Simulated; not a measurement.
## TiS2 monolayer (1T): modes against uniaxial strain along the armchair direction, normal to a, with the width clamped

Aim: how do the optical modes of TiS2 monolayer (1T) shift and split under this strain?

Main program and level: unnamed code; DFT LDA, scalar-relativistic, plane waves, PAW; PAW set soft_1.

This is a report of a sequence of runs, with most program output left out.

**1. Set-up**

The cell holds 3 atoms: 1 Ti and 2 S. Its edges and angles: a = 3.370 Å, b = 3.370 Å, c = 29.504 Å, α = 90.0°, β = 90.0°, γ = 120.0°. Vacuum lies along c. The height across the vacuum is the one that the program set for its solve, not the one typed.

**2. Bringing the structure to rest**

Harmonic phonons are second derivatives at a point where the forces vanish, and they are wanted at zero stress, so atoms and cell are relaxed first. The program lengthens the typed cell of 20.0 Å along the normal to 29.5 Å, as its cut-off of the electrostatics needs, and moves no atom.

The input, input.yaml:

```yaml
crystal:
  lattice:
    - [3.37, 0.0, 0.0]
    - [-1.685, 2.91851, 0.0]
    - [0.0, 0.0, 20.0]
  atoms:
    - { symbol: Ti, position: [0.0, 0.0, 0.5] }
    - { symbol: S, position: [0.333333, 0.666667, 0.5713] }
    - { symbol: S, position: [0.666667, 0.333333, 0.4287] }
  periodic: [true, true, false]
kpoints:
  mp_grid: { grid: [15, 15, 1] }
hamiltonian:
  xc: lda
  pseudopotentials: { kind: paw, paw: { folder: soft_1 }, xc_functional: pbe }
scf:
  occupations: { method: gaussian, width: 0.1 }
output:
  forces: true
  stress: true
  eigenvalues: true
  write_density: true
  write_potential: true
  elf: true
  volumetric_format: npy
relax:
  adjacent_minimum: "off"
  f_tol: 0.005
  max_steps: 80
  cell: { stress_2d_tol: 0.02 }
```

Command:

```sh
$ dft run input.yaml --threads 4 --pin off --max-ram 16384MiB --backend cpu --events-out ev --progress --plain --runs-dir out
```

Run time: 15 s. Hardware: 4 threads of Arm Neoverse V1, shared host; peak memory 0.57 GiB.

The steps of the relaxation:

```csv
step,energy less that of the first step (eV),largest force component (eV/Å),volume (Å³)
1,0.0000,0.4060,290.18
2,-0.0247,0.0008,284.84
3,-0.0265,0.0036,281.47
4,-0.0265,0.0001,281.79
5*,-0.0261,0.0001,281.79
```

Relaxation steps marked * repeat the geometry before them on a plane-wave basis chosen anew for their cell, so energy and pressure can jump there.

The run keeps the 12 symmetry operations that it works with, so distortions that break them were not tested.

```csv
cell as run,before,after,change
a (Å),3.370,3.321,-1.5 %
b (Å),3.370,3.321,-1.5 %
```

The atoms that moved most (Å, along periodic axes as changes of fractional coordinates times the final cell, across vacuum about the mean position):

```
atom     dx     dy      dz  length
  S2  0.000  0.000  -0.011   0.011
  S3  0.000  0.000   0.011   0.011
```

Final coordinates:

```xyz
3
Lattice="3.3209 0.0000 0.0000 -1.6605 2.8760 0.0000 0.0000 0.0000 29.5040" Properties=species:S:1:pos:R:3
Ti    0.0000    0.0000   10.0000
S     0.0000    1.9173   11.4148
S     1.6605    0.9587    8.5852
```

Numbers from this step:

```
gap on the k-mesh : 0 eV
area per atom     : 3.184 Å²
```

Electrostatic potential energy in the ac plane at fractional y = 0.000, with atoms of Ti within 0.2 Å of it. With pseudopotentials it is smooth inside the atoms' cores, unlike the true potential.

Values in eV, 24 rows by 14 columns, each cell a mean:
```
  0   0   0   0   0   0   0   0   0   0   0   0   0   0
  0   0   0   0   0   0   0   0   0   0   0   0   0   0
  0   0   0   0   0   0   0   0   0   0   0   0   0   0
  0   0   0   0   0   0   0   0   0   0   0   0   0   0
  0   0   0   0   0   0   0   0   0   0   0   0   0   0
  0   0   0   0   0   0   0   0   0   0   0   0   0   0
  0   0   0   0   0   0   0   0   0   0   0   0   0   0
  0   0   0   0   0   0   0   0   0   0   0   0   0   0
  0   0   0   0   0   0   0   0   0   0   0   0   0   0
  0   0   0   0   0   0   0   0   0   0   0   0   0   0
  0   0   0   0   0   0   0   0   0   0   0   0   0   0
  0   0   0   0   0   0   0   0   0   0   0   0   0   0
  0   0   0   0   0   0   0   0   0   0   0   0   0   0
  0   0   0   0  -1  -1  -1  -1  -1  -1  -1   0   0   0
 -5  -5  -4  -4  -5  -7  -8  -9  -8  -6  -5  -4  -4  -5
-18 -18 -18 -17 -13  -8  -6  -5  -6  -9 -14 -17 -18 -18
-14 -14 -13 -11  -9  -7  -8  -8  -8  -8  -9 -12 -13 -14
 -1  -1  -1  -2  -3  -4  -5  -5  -5  -4  -2  -2  -1  -1
  0   0   0   0   0   0   0   0   0   0   0   0   0   0
  0   0   0   0   0   0   0   0   0   0   0   0   0   0
  0   0   0   0   0   0   0   0   0   0   0   0   0   0
  0   0   0   0   0   0   0   0   0   0   0   0   0   0
  0   0   0   0   0   0   0   0   0   0   0   0   0   0
  0   0   0   0   0   0   0   0   0   0   0   0   0   0
```
Columns run along a (3.3 Å; values clipped at the 3rd and 97th percentile), rows up along c (29.5 Å). Atoms in or near the plane, at fractional coordinates: Ti at (0.00, 0.34).

Valence density in the ac plane at fractional y = 0.000, with atoms of Ti within 0.2 Å of it. It is the smooth field of the valence electrons, not physical close to the nuclei.

Values in units of 1e0 e/Å³, 24 rows by 14 columns, each cell a mean:
```
0.0 0.0 0.0 0.0 0.0 0.0 0.0 0.0 0.0 0.0 0.0 0.0 0.0 0.0
0.0 0.0 0.0 0.0 0.0 0.0 0.0 0.0 0.0 0.0 0.0 0.0 0.0 0.0
0.0 0.0 0.0 0.0 0.0 0.0 0.0 0.0 0.0 0.0 0.0 0.0 0.0 0.0
0.0 0.0 0.0 0.0 0.0 0.0 0.0 0.0 0.0 0.0 0.0 0.0 0.0 0.0
0.0 0.0 0.0 0.0 0.0 0.0 0.0 0.0 0.0 0.0 0.0 0.0 0.0 0.0
0.0 0.0 0.0 0.0 0.0 0.0 0.0 0.0 0.0 0.0 0.0 0.0 0.0 0.0
0.0 0.0 0.0 0.0 0.0 0.0 0.0 0.0 0.0 0.0 0.0 0.0 0.0 0.0
0.0 0.0 0.0 0.0 0.0 0.0 0.0 0.0 0.0 0.0 0.0 0.0 0.0 0.0
0.0 0.0 0.0 0.0 0.0 0.0 0.0 0.0 0.0 0.0 0.0 0.0 0.0 0.0
0.0 0.0 0.0 0.0 0.0 0.0 0.0 0.0 0.0 0.0 0.0 0.0 0.0 0.0
0.0 0.0 0.0 0.0 0.0 0.0 0.0 0.0 0.0 0.0 0.0 0.0 0.0 0.0
0.0 0.0 0.0 0.0 0.0 0.0 0.0 0.0 0.0 0.0 0.0 0.0 0.0 0.0
0.0 0.0 0.0 0.0 0.0 0.0 0.0 0.0 0.0 0.0 0.0 0.0 0.0 0.0
0.0 0.0 0.0 0.0 0.0 0.0 0.1 0.1 0.1 0.0 0.0 0.0 0.0 0.0
0.1 0.1 0.1 0.2 0.3 0.3 0.4 0.4 0.4 0.3 0.2 0.2 0.1 0.1
6.9 5.6 3.0 1.1 0.4 0.3 0.3 0.3 0.3 0.3 0.5 1.3 3.4 5.9
2.2 1.8 1.0 0.5 0.3 0.4 0.4 0.4 0.4 0.3 0.3 0.5 1.1 1.9
0.0 0.1 0.1 0.1 0.1 0.2 0.2 0.3 0.2 0.2 0.1 0.1 0.1 0.1
0.0 0.0 0.0 0.0 0.0 0.0 0.0 0.0 0.0 0.0 0.0 0.0 0.0 0.0
0.0 0.0 0.0 0.0 0.0 0.0 0.0 0.0 0.0 0.0 0.0 0.0 0.0 0.0
0.0 0.0 0.0 0.0 0.0 0.0 0.0 0.0 0.0 0.0 0.0 0.0 0.0 0.0
0.0 0.0 0.0 0.0 0.0 0.0 0.0 0.0 0.0 0.0 0.0 0.0 0.0 0.0
0.0 0.0 0.0 0.0 0.0 0.0 0.0 0.0 0.0 0.0 0.0 0.0 0.0 0.0
0.0 0.0 0.0 0.0 0.0 0.0 0.0 0.0 0.0 0.0 0.0 0.0 0.0 0.0
```
Columns run along a (3.3 Å), rows up along c (29.5 Å). Atoms in or near the plane, at fractional coordinates: Ti at (0.00, 0.34).

ELF in the ac plane at fractional y = 0.000, with atoms of Ti within 0.2 Å of it. It is the smooth field of the valence electrons, not physical close to the nuclei.

Values, 24 rows by 14 columns, each cell a mean:
```
0.00 0.00 0.00 0.00 0.00 0.00 0.00 0.00 0.00 0.00 0.00 0.00 0.00 0.00
0.00 0.00 0.00 0.00 0.00 0.00 0.00 0.00 0.00 0.00 0.00 0.00 0.00 0.00
0.00 0.00 0.00 0.00 0.00 0.00 0.00 0.00 0.00 0.00 0.00 0.00 0.00 0.00
0.00 0.00 0.00 0.00 0.00 0.00 0.00 0.00 0.00 0.00 0.00 0.00 0.00 0.00
0.00 0.00 0.00 0.00 0.00 0.00 0.00 0.00 0.00 0.00 0.00 0.00 0.00 0.00
0.00 0.00 0.00 0.00 0.00 0.00 0.00 0.00 0.00 0.00 0.00 0.00 0.00 0.00
0.00 0.00 0.00 0.00 0.00 0.00 0.00 0.00 0.00 0.00 0.00 0.00 0.00 0.00
0.00 0.00 0.00 0.00 0.00 0.00 0.00 0.00 0.00 0.00 0.00 0.00 0.00 0.00
0.00 0.00 0.00 0.00 0.00 0.00 0.00 0.00 0.00 0.00 0.00 0.00 0.00 0.00
0.00 0.00 0.00 0.00 0.00 0.00 0.00 0.00 0.00 0.00 0.00 0.00 0.00 0.00
0.00 0.00 0.00 0.00 0.00 0.00 0.00 0.00 0.00 0.00 0.00 0.00 0.00 0.00
0.00 0.00 0.00 0.00 0.00 0.00 0.00 0.00 0.00 0.00 0.00 0.00 0.00 0.00
0.00 0.00 0.00 0.00 0.01 0.01 0.02 0.02 0.02 0.01 0.01 0.00 0.00 0.00
0.01 0.02 0.04 0.09 0.20 0.32 0.40 0.42 0.39 0.29 0.18 0.08 0.04 0.02
0.07 0.10 0.20 0.40 0.62 0.74 0.78 0.79 0.78 0.72 0.58 0.36 0.18 0.09
0.56 0.59 0.54 0.35 0.20 0.30 0.41 0.45 0.40 0.27 0.22 0.39 0.56 0.59
0.32 0.33 0.32 0.32 0.42 0.57 0.66 0.68 0.65 0.54 0.39 0.32 0.32 0.33
0.05 0.07 0.15 0.30 0.49 0.64 0.70 0.72 0.70 0.61 0.46 0.27 0.13 0.07
0.00 0.01 0.01 0.02 0.06 0.11 0.15 0.16 0.14 0.09 0.05 0.02 0.01 0.00
0.00 0.00 0.00 0.00 0.00 0.00 0.00 0.00 0.00 0.00 0.00 0.00 0.00 0.00
0.00 0.00 0.00 0.00 0.00 0.00 0.00 0.00 0.00 0.00 0.00 0.00 0.00 0.00
0.00 0.00 0.00 0.00 0.00 0.00 0.00 0.00 0.00 0.00 0.00 0.00 0.00 0.00
0.00 0.00 0.00 0.00 0.00 0.00 0.00 0.00 0.00 0.00 0.00 0.00 0.00 0.00
0.00 0.00 0.00 0.00 0.00 0.00 0.00 0.00 0.00 0.00 0.00 0.00 0.00 0.00
```
Columns run along a (3.3 Å), rows up along c (29.5 Å). Atoms in or near the plane, at fractional coordinates: Ti at (0.00, 0.34).

**3. Tight relaxation**

Phonons need small forces and stress, so the relaxation is finished with tight tolerances on 15×15×1 k points.

The input, input.yaml:

```yaml
crystal:
  lattice:
    - [3.3209114587, 0.0, 0.0]
    - [-1.6604557294, 2.875993687, 0.0]
    - [0.0, 0.0, 29.504]
  atoms:
    - { symbol: Ti, position: [0.0, 0.0, 0.3389370933] }
    - { symbol: S, position: [0.3333333333, 0.6666666667, 0.3868888153] }
    - { symbol: S, position: [0.6666666667, 0.3333333333, 0.2909853713] }
  periodic: [true, true, false]
kpoints:
  mp_grid: { grid: [15, 15, 1] }
hamiltonian:
  xc: lda
  pseudopotentials: { kind: paw, paw: { folder: soft_1 }, xc_functional: pbe }
scf:
  occupations: { method: methfessel_paxton, width: 0.2 }
output:
  forces: true
  stress: true
  eigenvalues: true
relax:
  adjacent_minimum: "off"
  f_tol: 0.001
  max_steps: 60
  cell: { stress_2d_tol: 0.002 }
```

Run time: 13 s. Hardware: 4 threads; peak memory 0.57 GiB; 49 s of CPU time.

Little changed from the start: no atom moved by 0.005 Å and no cell edge by 0.1 %.

This step gave:

* area per atom: 3.182 Å²

The largest force component left is 0.0062 meV/Å, within the tolerances set.

**4. Zone-centre response at rest**

The force constants come from the linear response of the density to a displacement.

The modes at rest are the reference of the series.

input.yaml, the sections that differ from step 3:

```yaml
crystal:
  lattice:
    - [3.3200996716, 0.0, 0.0]
    - [-1.6600498358, 2.8752906586, 0.0]
    - [0.0, 0.0, 29.504]
  atoms:
    - { symbol: Ti, position: [0.0, 0.0, 0.3389370933] }
    - { symbol: S, position: [0.3333333333, 0.6666666667, 0.3869074204] }
    - { symbol: S, position: [0.6666666667, 0.3333333333, 0.2909667662] }
  periodic: [true, true, false]
output:
  eigenvalues: true
phonons:
  method: dfpt
# kpoints, hamiltonian, scf: as in step 3
# relax: removed
```

It took 67 s on 4 threads; peak memory 1.3 GiB.

Numbers from this step:

- sum-rule residual before enforcement: 7.39e-5 eV/Å²
- point group: -3m
- highest optical mode at the zone centre (no LO-TO term): 389.2 cm⁻¹
- lowest optical zone-centre mode: 179.0 cm⁻¹

Patterns of degenerate modes are one choice out of their space. Modes at Γ, with each element's share of the kinetic energy:

| mode | frequency (cm⁻¹) | symmetry | Ti % | S % |
| --- | --- | --- | --- | --- |
| 1 | 0.0 | acoustic | 43 | 57 |
| 2 | 0.0 | acoustic | 43 | 57 |
| 3 | 0.0 | acoustic | 43 | 57 |
| 4 | 179.0 | Eu | 57 | 43 |
| 5 | 179.0 | Eu | 57 | 43 |
| 6 | 246.4 | Eg | 0 | 100 |
| 7 | 246.4 | Eg | 0 | 100 |
| 8 | 333.2 | A1g | 0 | 100 |
| 9 | 389.2 | A2u | 57 | 43 |

Displacements in mode 4 (179.0 cm⁻¹), the largest set to 1:
```
Ti1  0.00  1.00  0.00
S2   0.00 -0.75  0.00
S3   0.00 -0.75  0.00
```

Displacements in mode 8 (333.2 cm⁻¹), the largest set to 1:
```
Ti1  0.00  0.00  0.00
S2   0.00  0.00  1.00
S3   0.00  0.00 -1.00
```

Before it was imposed, the acoustic sum rule was missed by 7.4e-5 eV/Å². Small misses are needed for a sound result but don't prove that mesh and cutoff are converged. The lowest optical mode is real, 179 cm⁻¹.

**5. Relaxation of a member: uniaxial strain of +5 % along the armchair direction, normal to a, with the width clamped**

The cell takes a uniaxial strain of +5 % along the armchair direction, normal to a, with the width clamped. The cell is held, and the atoms relax in it.

input.yaml, the sections that differ from step 4:

```yaml
crystal:
  lattice:
    - [3.3200996716, 0.0, 0.0]
    - [-1.6600498358, 3.0190551916, 0.0]
    - [0.0, 0.0, 29.504]
  atoms:
    - { symbol: Ti, position: [0.0, 0.0, 0.3389370933] }
    - { symbol: S, position: [0.3308985191, 0.6617970381, 0.3859355638] }
    - { symbol: S, position: [0.6691014809, 0.3382029619, 0.2919386228] }
  periodic: [true, true, false]
output:
  forces: true
  stress: true
  eigenvalues: true
relax:
  adjacent_minimum: "off"
  f_tol: 0.001
  max_steps: 60
# kpoints, hamiltonian, scf: as in step 4
# phonons: removed
```

Wall time 23 s (4 threads); peak memory 0.67 GiB.

The steps of the relaxation:

```
step  energy less that of the first step (eV)  largest force component (eV/Å)
   1                                   0.0000                          0.0862
   2                                  -0.0006                          0.0138
   3                                  -0.0007                          0.0027
   4                                  -0.0007                          0.0000
```

The run keeps the 4 symmetry operations that it works with, so distortions that break them were not tested.

The relaxed structure:

```cif
data_structure
_symmetry_space_group_name_H-M 'P 1'
_symmetry_Int_Tables_number 1
_cell_length_a 3.3201
_cell_length_b 3.4454
_cell_length_c 29.5040
_cell_angle_alpha 90.000
_cell_angle_beta 90.000
_cell_angle_gamma 118.805
_cell_volume 295.74
loop_
_atom_site_label
_atom_site_type_symbol
_atom_site_fract_x
_atom_site_fract_y
_atom_site_fract_z
_atom_site_occupancy
Ti1 Ti 0.00000 0.00000 0.33894 1
S2 S 0.33045 0.66090 0.38569 1
S3 S 0.66955 0.33910 0.29218 1
```

This step gave:

```yaml
area_per_atom: 3.341 Å²
```

The largest force component left is 0.017 meV/Å.

**6. Zone-centre modes of the member: uniaxial strain of +5 % along the armchair direction, normal to a, with the width clamped**

The zone-centre modes follow for uniaxial strain of +5 % along the armchair direction, normal to a, with the width clamped.

input.yaml, the sections that differ from step 5:

```yaml
crystal:
  lattice:
    - [3.3200996716, 0.0, 0.0]
    - [-1.6600498358, 3.0190551916, 0.0]
    - [0.0, 0.0, 29.504]
  atoms:
    - { symbol: Ti, position: [0.0, 0.0, 0.3389370933] }
    - { symbol: S, position: [0.3304511143, 0.6609022286, 0.3856949231] }
    - { symbol: S, position: [0.6695488857, 0.3390977714, 0.2921792635] }
  periodic: [true, true, false]
output:
  eigenvalues: true
phonons:
  method: dfpt
# kpoints, hamiltonian, scf: as in step 5
# relax: removed
```

Wall time 95 s (4 threads); peak memory 1.3 GiB; 6.1 min of CPU time.

Numbers from this step:

| Quantity | Value |
| --- | --- |
| sum-rule residual before enforcement | 6.42e-5 eV/Å² |
| point group | 2/m |
| highest optical mode at the zone centre (no LO-TO term) | 368.0 cm⁻¹ |
| lowest optical zone-centre mode | 146.8 cm⁻¹ |

Patterns of degenerate modes are one choice out of their space. Modes at Γ, with each element's share of the kinetic energy:

```csv
mode,frequency (cm⁻¹),symmetry,Ti %,S %
1,0.0,acoustic,43,57
2,0.0,acoustic,43,57
3,0.0,acoustic,43,57
4,146.8,Au,57,43
5,147.5,Bu,57,43
6,241.5,Ag,0,100
7,248.3,Bg,0,100
8,324.6,Ag,0,100
9,368.0,Bu,57,43
```

Displacements in mode 4 (146.8 cm⁻¹), the largest set to 1:
```
Ti1  1.00  0.00  0.00
S2  -0.75  0.00  0.00
S3  -0.75  0.00  0.00
```

Displacements in mode 9 (368.0 cm⁻¹), the largest set to 1:
```
Ti1  0.00 -0.10  1.00
S2   0.00  0.07 -0.75
S3   0.00  0.07 -0.75
```

The lowest optical mode is real, 147 cm⁻¹, and the highest lies at 368.0 cm⁻¹.

Between step 4 and this run (strain 5 %) the value for the highest optical mode at the zone centre (no LO-TO term) moves from 389 cm⁻¹ to 368 cm⁻¹ (-5 %).

**7. A member of the series: uniaxial strain of -3 % along the armchair direction, normal to a, with the width clamped**

The cell takes a uniaxial strain of -3 % along the armchair direction, normal to a, with the width clamped. The cell is held, and the atoms relax in it.

input.yaml, the sections that differ from step 6:

```yaml
crystal:
  lattice:
    - [3.3200996716, 0.0, 0.0]
    - [-1.6600498358, 2.7890319389, 0.0]
    - [0.0, 0.0, 29.504]
  atoms:
    - { symbol: Ti, position: [0.0, 0.0, 0.3389370933] }
    - { symbol: S, position: [0.3349165502, 0.6698331004, 0.3874263505] }
    - { symbol: S, position: [0.6650834498, 0.3301668996, 0.2904478361] }
  periodic: [true, true, false]
output:
  forces: true
  stress: true
  eigenvalues: true
relax:
  adjacent_minimum: "off"
  f_tol: 0.001
  max_steps: 60
# kpoints, hamiltonian, scf: as in step 6
# phonons: removed
```

Run time: 22 s. Hardware: 4 threads; peak memory 0.65 GiB.

The steps of the relaxation:

```
step  energy less that of the first step (eV)  largest force component (eV/Å)
   1                                   0.0000                          0.1081
   2                                  -0.0010                          0.0152
   3                                  -0.0010                          0.0050
   4                                  -0.0010                          0.0000
```

Forces are held to the 4 operations that the run works with; a distortion that breaks them can't arise in this run.

The relaxed structure:

```cif
data_structure
_symmetry_space_group_name_H-M 'P 1'
_symmetry_Int_Tables_number 1
_cell_length_a 3.3201
_cell_length_b 3.2457
_cell_length_c 29.5040
_cell_angle_alpha 90.000
_cell_angle_beta 90.000
_cell_angle_gamma 120.761
_cell_volume 273.20
loop_
_atom_site_label
_atom_site_type_symbol
_atom_site_fract_x
_atom_site_fract_y
_atom_site_fract_z
_atom_site_occupancy
Ti1 Ti 0.00000 0.00000 0.33894 1
S2 S 0.33581 0.67163 0.38769 1
S3 S 0.66419 0.32837 0.29018 1
```

Numbers from this step:

```
area per atom : 3.087 Å²
```

The largest force component left is 0.0089 meV/Å.

[end of part 1 of 2]

[Logs are printed without paths, hosts, clocks, repeated set-up lines and the standing remarks that a program may print on its own settings, such as how far it seeks lower states.]

[Hosts, paths, dates, database ids (printed as entryN), source tags and the programs' standing remarks are cut or masked in the printed files.]
